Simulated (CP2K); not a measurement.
# Near-edge X-ray absorption of 2-mercaptoimidazole by TDDFT

Where do the core excitations of 2-mercaptoimidazole lie (C K edge), and which settings decide that?

Calculated with CP2K 2026.2; linear-response TDDFT with core-valence separation, all-electron GAPW.

**1. Starting point**

Bond lengths: S1–C2 1.718 Å, C2–N3 1.309 Å, N3–C4 1.373 Å, C4–C5 1.377 Å, C2–N6 1.362 Å, C5–N6 1.369 Å, S1–H7 1.341 Å, C4–H8 1.083 Å, C5–H9 1.080 Å, N6–H10 1.010 Å. Angles: S1–C2–N3 126.7°, S1–C2–N6 120.9°, N3–C2–N6 112.4°, C2–S1–H7 96.3°, C2–N3–C4 104.7°, N3–C4–C5 110.9°, N3–C4–H8 121.2°, C5–C4–H8 127.9°, C4–C5–N6 104.9°, C4–C5–H9 132.6°, N6–C5–H9 122.5°, C2–N6–C5 107.1°, C2–N6–H10 125.3°, C5–N6–H10 127.5°.

**2. Geometry**

The start structure is a rough guess, built from the bonding pattern.

Contents of run.inp:

```
&GLOBAL
  PROJECT mol
  RUN_TYPE GEO_OPT
  PRINT_LEVEL LOW
  PREFERRED_DIAG_LIBRARY SCALAPACK
&END GLOBAL
&MOTION
  &GEO_OPT
    OPTIMIZER BFGS
    MAX_ITER 60
    MAX_FORCE 6.0E-4
    MAX_DR 6.0E-3
    RMS_DR 3.0E-3
  &END GEO_OPT
&END MOTION
&FORCE_EVAL
  &DFT
    BASIS_SET_FILE_NAME BASIS_MOLOPT_UZH
    POTENTIAL_FILE_NAME POTENTIAL_UZH
    CHARGE 0
    &MGRID
      CUTOFF 320
      REL_CUTOFF 40
    &END MGRID
    &SCF
      EPS_SCF 1.0E-6
      MAX_SCF 60
    &END SCF
    &XC
      &XC_FUNCTIONAL PBE
      &END XC_FUNCTIONAL
    &END XC
  &END DFT
  &SUBSYS
    &CELL
      ABC 13 13 13
      PERIODIC XYZ
    &END CELL
    &TOPOLOGY
      &CENTER_COORDINATES
      &END CENTER_COORDINATES
    &END TOPOLOGY
    &COORD
      S     2.493700    0.043800   -0.387200
      C     0.813000    0.073100   -0.033900
      N     0.237700    0.656600    0.987100
      C    -1.101600    0.398300    0.826500
      C    -1.325600   -0.350300   -0.307400
      N    -0.084100   -0.550000   -0.847900
      H     2.879200    0.765500    0.675100
      H    -1.832800    0.764900    1.535800
      H    -2.225200   -0.742800   -0.759100
      H     0.145700   -1.059100   -1.689000
    &END COORD
    &KIND S
      BASIS_SET TZV2P-MOLOPT-PBE-GTH-q6
      POTENTIAL GTH-PBE-q6
    &END KIND
    &KIND C
      BASIS_SET TZV2P-MOLOPT-PBE-GTH-q4
      POTENTIAL GTH-PBE-q4
    &END KIND
    &KIND N
      BASIS_SET TZV2P-MOLOPT-PBE-GTH-q5
      POTENTIAL GTH-PBE-q5
    &END KIND
    &KIND H
      BASIS_SET TZV2P-MOLOPT-PBE-GTH-q1
      POTENTIAL GTH-PBE-q1
    &END KIND
  &END SUBSYS
&END FORCE_EVAL
```

Command:

```console
$ OMP_NUM_THREADS=2 cp2k.psmp -i run.inp -o run.out
```

Numbers of over 12 decimals in the logs are rounded to 6 here.

Output:

```text
 [... set-up and first SCF ...]
    17 DIIS/Diag.  0.68E-06    1.5     0.00000061       -49.5194362155 -1.90E-12
  *** SCF run converged in    17 steps ***
  Electronic density on regular grids:        -32.0000000002       -0.0000000002
  Core density on regular grids:               31.9999999977       -0.0000000023
  Total charge density on r-space grids:       -0.0000000025
  Total charge density g-space grids:          -0.0000000025
  Overlap energy of the core charge distribution:               1.67352e-06
[...]
Total charge density on r-space grids:       -0.0000000020
  Total charge density g-space grids:          -0.0000000020
  Overlap energy of the core charge distribution:               1.50708e-06
  Self energy of the core charge distribution:               -119.488321
  Core Hamiltonian energy:                                     34.490681
  Hartree energy:                                              49.411657
  Exchange-correlation energy:                                -13.935804
  Total energy:                                               -49.521785
 ENERGY| Total FORCE_EVAL ( QS ) energy [hartree]            -49.521785
```

Elapsed: 4.6 min, on 2 threads of Arm Neoverse V1, shared host; peak memory 1.2 GiB.

The optimisation converged. Bond lengths (Å): S1–C2 1.758, C2–N3 1.325, C2–N6 1.374, N3–C4 1.386, C4–C5 1.374, C5–N6 1.389, S–H 1.350, C–H 1.083 to 1.085, N–H 1.014.

**3. C K edge, PBEh(45%), aug-cc-pVDZ**

One atom of each bonding pattern is excited: C2 (bonded to 2 N and S), C4 (bonded to C, N and H) and C5 (bonded to C, N and H).

Contents of run.inp:

```
&GLOBAL
  PROJECT mol
  RUN_TYPE ENERGY
  PRINT_LEVEL LOW
  PREFERRED_DIAG_LIBRARY SCALAPACK
&END GLOBAL
&FORCE_EVAL
  &DFT
    BASIS_SET_FILE_NAME EMSL_BASIS_SETS
    POTENTIAL_FILE_NAME POTENTIAL
    AUTO_BASIS RI_XAS MEDIUM
    CHARGE 0
    &MGRID
      CUTOFF 300
      REL_CUTOFF 50
      NGRIDS 5
    &END MGRID
    &QS
      METHOD GAPW
    &END QS
    &POISSON
      PERIODIC NONE
      PSOLVER WAVELET
    &END POISSON
    &SCF
      SCF_GUESS ATOMIC
      EPS_SCF 1.0E-07
      MAX_SCF 60
    &END SCF
    &XC
      &XC_FUNCTIONAL
        &HYB_GGA_XC_PBEH
          _BETA 0.45
        &END HYB_GGA_XC_PBEH
      &END XC_FUNCTIONAL
      &HF
        FRACTION 0.45
        &MEMORY
          MAX_MEMORY 4800
        &END MEMORY
      &END HF
    &END XC
    &XAS_TDP
      &DONOR_STATES
        DEFINE_EXCITED BY_INDEX
        ATOM_LIST 2 4 5
        STATE_TYPES 1s 1s 1s
        N_SEARCH 10
        LOCALIZE
      &END DONOR_STATES
      TAMM_DANCOFF T
      N_EXCITED 30
      GRID C 150 200
      &KERNEL
        RI_REGION 3
        &XC_FUNCTIONAL
          &HYB_GGA_XC_PBEH
            _BETA 0.45
          &END HYB_GGA_XC_PBEH
        &END XC_FUNCTIONAL
        &EXACT_EXCHANGE
          FRACTION 0.45
        &END EXACT_EXCHANGE
      &END KERNEL
    &END XAS_TDP
    &LOCALIZE
    &END LOCALIZE
  &END DFT
  &SUBSYS
    &CELL
      ABC 14 14 14
      PERIODIC NONE
    &END CELL
    &TOPOLOGY
      &CENTER_COORDINATES
      &END CENTER_COORDINATES
    &END TOPOLOGY
    &COORD
      S     2.554871    0.062244   -0.391905
      C     0.832099    0.071672   -0.041348
      N     0.244176    0.630614    1.006366
      C    -1.107565    0.373907    0.838344
      C    -1.334971   -0.341654   -0.312782
      N    -0.078859   -0.532951   -0.874057
      H     2.837188    0.759316    0.729558
      H    -1.835164    0.724780    1.562413
      H    -2.234893   -0.721008   -0.780451
      H     0.123118   -1.026920   -1.736138
    &END COORD
    &KIND S
      BASIS_SET aug-cc-pVDZ
      POTENTIAL ALL
    &END KIND
    &KIND C
      BASIS_SET aug-cc-pVDZ
      POTENTIAL ALL
    &END KIND
    &KIND N
      BASIS_SET aug-cc-pVDZ
      POTENTIAL ALL
    &END KIND
    &KIND H
      BASIS_SET aug-cc-pVDZ
      POTENTIAL ALL
    &END KIND
  &END SUBSYS
&END FORCE_EVAL
```

Output:

```text
[banner, memory and clock lines left out]
 [... set-up lines ...]
 [... banner ...]
 TOTAL NUMBERS AND MAXIMUM NUMBERS
  Total number of            - Atomic kinds:                                   4
                             - Atoms:                                         10
                             - Shell sets:                                    68
                             - Shells:                                        76
                             - Primitive Cartesian functions:                137
                             - Cartesian basis functions:                    190
                             - Spherical basis functions:                    178
  Maximum angular momentum of the orbital basis functions:                     2
 SCF PARAMETERS         Density guess:                                    ATOMIC
                        max_scf:                                              60
                        max_scf_history:                                       0
                        max_diis:                                              4
                        eps_scf:                                        1.00E-07
                        eps_scf_history:                                0.00E+00
                        eps_diis:                                       1.00E-01
                        eps_eigval:                                     1.00E-05
                        level_shift [a.u.]:                             0.000000
                        Mixing method:                           DIRECT_P_MIXING
                        No outer SCF
 Extrapolation method: initial_guess
 Number of electrons:                                                         52
 Number of occupied orbitals:                                                 26
 Number of molecular orbitals:                                                26
 Number of orbital functions:                                                178
 Number of independent orbital functions:                                    178
 SCF WAVEFUNCTION OPTIMIZATION
  Step     Update method      Time    Convergence         Total energy    Change
     1 P_Mix/Diag. 0.40E+00   17.7     0.36670986      -625.9898973521 -6.26E+02
     2 P_Mix/Diag. 0.40E+00    3.7     0.23331665      -625.0200628989  9.70E-01
     3 P_Mix/Diag. 0.40E+00    3.7     0.14038700      -624.5690752257  4.51E-01
     4 P_Mix/Diag. 0.40E+00    3.7     0.08514801      -624.3478352045  2.21E-01
     5 DIIS/Diag.  0.70E-02    3.7     0.08033278      -624.2334270033  1.14E-01
     6 DIIS/Diag.  0.61E-02    3.7     0.00599257      -624.0889683812  1.44E-01
     7 DIIS/Diag.  0.90E-02    3.7     0.01394785      -624.0888242596  1.44E-04
     8 DIIS/Diag.  0.16E-02    3.7     0.00327642      -624.0890611791 -2.37E-04
     9 DIIS/Diag.  0.12E-03    3.6     0.00011220      -624.0890735782 -1.24E-05
    10 DIIS/Diag.  0.14E-03    3.6     0.00004998      -624.0890736166 -3.84E-08
    11 DIIS/Diag.  0.24E-04    3.6     0.00001842      -624.0890736323 -1.57E-08
    12 DIIS/Diag.  0.19E-04    3.6     0.00001235      -624.0890736335 -1.20E-09
    13 DIIS/Diag.  0.35E-05    3.6     0.00000497      -624.0890736338 -3.26E-10
    14 DIIS/Diag.  0.43E-05    3.6     0.00000153      -624.0890736338 -1.25E-12
    15 DIIS/Diag.  0.93E-06    3.7     0.00000070      -624.0890736338 -1.99E-11
    16 DIIS/Diag.  0.39E-06    3.7     0.00000025      -624.0890736338 -1.48E-12
    17 DIIS/Diag.  0.25E-06    3.7     0.00000012      -624.0890736338 -4.55E-13
    18 DIIS/Diag.  0.13E-06    3.7     0.00000014      -624.0890736338 -3.41E-13
    19 DIIS/Diag.  0.38E-07    3.7     0.00000002      -624.0890736338  1.14E-13
  *** SCF run converged in    19 steps ***
  Electronic density on regular grids:        -35.7361462449       16.2638537551
  Core density on regular grids:               52.0000000000       -0.0000000000
  Hard and soft densities (Lebedev):         -206.3889116030     -190.1250576210
  Total Rho_soft + Rho1_hard - Rho1_soft      -52.0000002270
  Total charge density (r-space):              -0.0000002270
  Total Rho_soft + Rho0_soft (g-space):        -0.0000001115
  Overlap energy of the core charge distribution:               5.42358e-06
  Self energy of the core charge distribution:               -360.522781
  Core Hamiltonian energy:                                   -263.270276
  Hartree energy:                                             116.471384
  Exchange-correlation energy:                                -10.145842
  Hartree-Fock Exchange energy:                               -24.831065
  GAPW| Exc from hard and soft atomic rho1:                   -21.928866
  GAPW| local Eh = 1 center integrals:                        -59.861633
  Total energy:                                              -624.089074
  !===========================================================================!
  !                              XAS TDP                                      !
  !    Starting TDDFPT driven X-rays absorption spectroscopy calculations     !
  !===========================================================================!
  # Create and initialize the XAS_TDP environment
 LOCALIZE| The spread relative to a set of orbitals is computed
 LOCALIZE| Orbitals to be localized: Those with index between          1 and       10
 LOCALIZE| Spread defined by the Berry phase operator
 LOCALIZE| Optimal unitary transformation generated by Jacobi algorithm
  XAS_TDP| Reference calculation: Restricted Closed-Shell Kohn-Sham
  XAS_TDP| Tamm-Dancoff Approximation (TDA): On
  XAS_TDP| Transition Dipole Representation: VELOCITY
  XAS_TDP| EPS_PGF_XAS: 1.0E-05 (= EPS_PGF_ORB)
  XAS_TDP| EPS_FILTER: 1.0E-10
  XAS_TDP| Radial Grid(s) Info: Kind,  na,  nr
                                   C, 150, 200
  XAS_TDP| RI Region's Radius:  3.00 Ang
  XAS_TDP| XC Kernel Functional(s) used for the kernel:
 [... set-up lines ...]
  XAS_TDP| Exact Exchange Kernel: Yes
  EXACT_EXCHANGE| Scale: 0.450
  EXACT_EXCHANGE| Potential : Coulomb
  EXACT_EXCHANGE| EPS_SCREENING: 1.0E-08
  XAS_TDP| Overlap matrix occupation:  1.00
  # Localizing core orbitals for better identification
    Spread Functional     sum_in -w_i ln(|z_in|^2)    sum_in w_i(1-|z_in|^2)
                          sum_in w_i(1-|z_in|^2)/n
    Initial Spread (Berry) :                 1.4627413029        1.4597943621
                                             0.1459794362
    Localization by iterative Jacobi rotation
    Localization  for spin   1 converged in   2221 iterations
    Spread Functional     sum_in -w_i ln(|z_in|^2)    sum_in w_i(1-|z_in|^2)
                          sum_in w_i(1-|z_in|^2)/n
    Total Spread (Berry) :                   1.2440170111        1.2421558731
                                             0.1242155873
  # Diagonalize localized MOs wrt the KS matrix in the subspace of each excited
    atom for better donor state identification.
  # Assign the relevant subset of the   10  lowest energy MOs to excited atoms
                    Associated    Associated        Distance to   MO spread (Ang^2)
  Spin  MO index    atom index     atom kind    MO center (Ang)   -w_i ln(|z_ij|^2)
     1         4             2             C          6.311E-05           2.756E-02
     1         5             5             C          1.037E-04           2.757E-02
     1         6             4             C          5.736E-05           2.757E-02
  # Integrating the xc kernel on the atomic grids ...
      Excited atom, natoms in RI_REGION:
                 2                    8
                 4                    7
                 5                    8
  # Computing the RI 3-center Coulomb integrals ...
  # Computing the RI 3-center Exchange integrals for batch    1(/   2) of 2 atoms of kind: C
  # Start of calculations for donor state of type 1s for atom   4 of kind C
    The following localized MO(s) have been associated with the donor state(s)
    based on the overlap with the components of a minimal STO basis:
                                             Spin   MO index     overlap(sum)
                                                1          6          0.98962
    The next best overlap for spin 1 is 0.00000 for MO with index    1
    Mulliken population analysis retricted to the associated MO(s) yields:
                                                  Spin  MO index     charge
                                                     1         6      0.989
    Calculations done:
    First singlet XAS excitation energy (eV):                282.578860
  # Start of calculations for donor state of type 1s for atom   5 of kind C
    The following localized MO(s) have been associated with the donor state(s)
    based on the overlap with the components of a minimal STO basis:
                                             Spin   MO index     overlap(sum)
                                                1          5          0.99032
    The next best overlap for spin 1 is 0.00000 for MO with index    1
    Mulliken population analysis retricted to the associated MO(s) yields:
                                                  Spin  MO index     charge
                                                     1         5      0.990
    Calculations done:
    First singlet XAS excitation energy (eV):                282.749376
  # Computing the RI 3-center Exchange integrals for batch    2(/   2) of 1 atoms of kind: C
  # Start of calculations for donor state of type 1s for atom   2 of kind C
    The following localized MO(s) have been associated with the donor state(s)
    based on the overlap with the components of a minimal STO basis:
                                             Spin   MO index     overlap(sum)
                                                1          4          0.99738
    The next best overlap for spin 1 is 0.00000 for MO with index    1
    Mulliken population analysis retricted to the associated MO(s) yields:
                                                  Spin  MO index     charge
                                                     1         4      0.998
    Calculations done:
    First singlet XAS excitation energy (eV):                283.736913
  !===========================================================================!
  !     End of TDDFPT driven X-rays absorption spectroscopy calculations      !
  !===========================================================================!
 ENERGY| Total FORCE_EVAL ( QS ) energy [hartree]           -624.089074
```

Run time: 1.7 min. Hardware: 2 threads; peak memory 2.1 GiB; 2.8 min of CPU time.

178 basis functions. The leading line of an atom is its first one with 35 % of the strongest within 2.5 eV of its lowest line over the strength cut. The first lines with a strength over 0.0015, states within 0.01 eV together:

| atom | energy (eV) | states | strength, one atom |
| --- | --- | --- | --- |
| C2 (bonded to 2 N and S) | 283.74 | 1 | 0.0615 |
|  | 285.37 | 1 | 0.0301 |
|  | 286.58 | 1 | 0.0037 |
|  | 288.15 | 1 | 0.0039 |
|  | 288.49 | 1 | 0.0017 |
|  | 288.52 | 1 | 0.0090 |
|  | 288.91 | 1 | 0.0021 |
| C4 (bonded to C, N and H) | 282.58 | 1 | 0.0541 |
|  | 284.69 | 1 | 0.0052 |
|  | 284.78 | 1 | 0.0018 |
|  | 285.18 | 1 | 0.0041 |
|  | 285.73 | 1 | 0.0022 |
|  | 286.14 | 1 | 0.0017 |
|  | 286.24 | 1 | 0.0017 |
| C5 (bonded to C, N and H) | 282.75 | 1 | 0.0513 |
|  | 284.62 | 1 | 0.0104 |
|  | 285.41 | 1 | 0.0050 |
|  | 286.44 | 1 | 0.0036 |
|  | 286.54 | 1 | 0.0043 |
|  | 286.81 | 1 | 0.0069 |
|  | 287.48 | 1 | 0.0123 |

On this uncorrected scale the thresholds (GW2X ionisation energy less its shift, from the run below) lie at C2 288.5, C4 286.5 and C5 286.9 eV; lines above them are discretised continuum.

Broadened with Gaussians of full width 0.5 eV, alike atoms added (oscillator strength per eV; rows of zeros left out):

| E (eV) | sum | C2 | C4 | C5 |
| --- | --- | --- | --- | --- |
| 282.00 | 0.003 | 0.000 | 0.003 | 0.000 |
| 282.25 | 0.037 | 0.000 | 0.031 | 0.006 |
| 282.50 | 0.143 | 0.000 | 0.094 | 0.049 |
| 282.75 | 0.169 | 0.000 | 0.073 | 0.096 |
| 283.00 | 0.063 | 0.000 | 0.015 | 0.048 |
| 283.25 | 0.015 | 0.009 | 0.001 | 0.006 |
| 283.50 | 0.062 | 0.062 | 0.000 | 0.000 |
| 283.75 | 0.115 | 0.115 | 0.000 | 0.000 |
| 284.00 | 0.054 | 0.054 | 0.000 | 0.000 |
| 284.25 | 0.012 | 0.006 | 0.001 | 0.004 |
| 284.50 | 0.025 | 0.000 | 0.008 | 0.017 |
| 284.75 | 0.031 | 0.001 | 0.014 | 0.016 |
| 285.00 | 0.030 | 0.013 | 0.011 | 0.005 |
| 285.25 | 0.065 | 0.049 | 0.009 | 0.007 |
| 285.50 | 0.061 | 0.046 | 0.006 | 0.009 |
| 285.75 | 0.022 | 0.011 | 0.006 | 0.005 |
| 286.00 | 0.012 | 0.001 | 0.007 | 0.004 |
| 286.25 | 0.023 | 0.002 | 0.011 | 0.010 |
| 286.50 | 0.037 | 0.007 | 0.011 | 0.020 |
| 286.75 | 0.031 | 0.005 | 0.005 | 0.021 |
| 287.00 | 0.022 | 0.002 | 0.006 | 0.014 |
| 287.25 | 0.042 | 0.002 | 0.022 | 0.018 |
| 287.50 | 0.067 | 0.002 | 0.031 | 0.035 |
| 287.75 | 0.050 | 0.003 | 0.020 | 0.028 |
| 288.00 | 0.036 | 0.008 | 0.017 | 0.011 |
| 288.25 | 0.044 | 0.016 | 0.020 | 0.008 |
| 288.50 | 0.057 | 0.023 | 0.023 | 0.012 |
| 288.75 | 0.047 | 0.016 | 0.015 | 0.017 |
| 289.00 | 0.039 | 0.016 | 0.009 | 0.015 |
| 289.25 | 0.044 | 0.021 | 0.014 | 0.009 |
| 289.50 | 0.041 | 0.013 | 0.022 | 0.006 |
| 289.75 | 0.039 | 0.013 | 0.018 | 0.008 |
| 290.00 | 0.049 | 0.024 | 0.010 | 0.015 |
| 290.25 | 0.047 | 0.030 | 0.006 | 0.011 |
| 290.50 | 0.029 | 0.019 | 0.004 | 0.006 |
| 290.75 | 0.026 | 0.011 | 0.005 | 0.010 |

(Continued in part 2 of 2.)

[Banner, clock and machine lines of the logs are left out without a mark of their own.]

[Logs are printed without paths, hosts, clocks, repeated set-up lines and the standing remarks that a program may print on its own settings, such as how far it seeks lower states.]

[Hosts, paths, dates, database ids (printed as entryN), source tags and the programs' standing remarks are cut or masked in the printed files.]
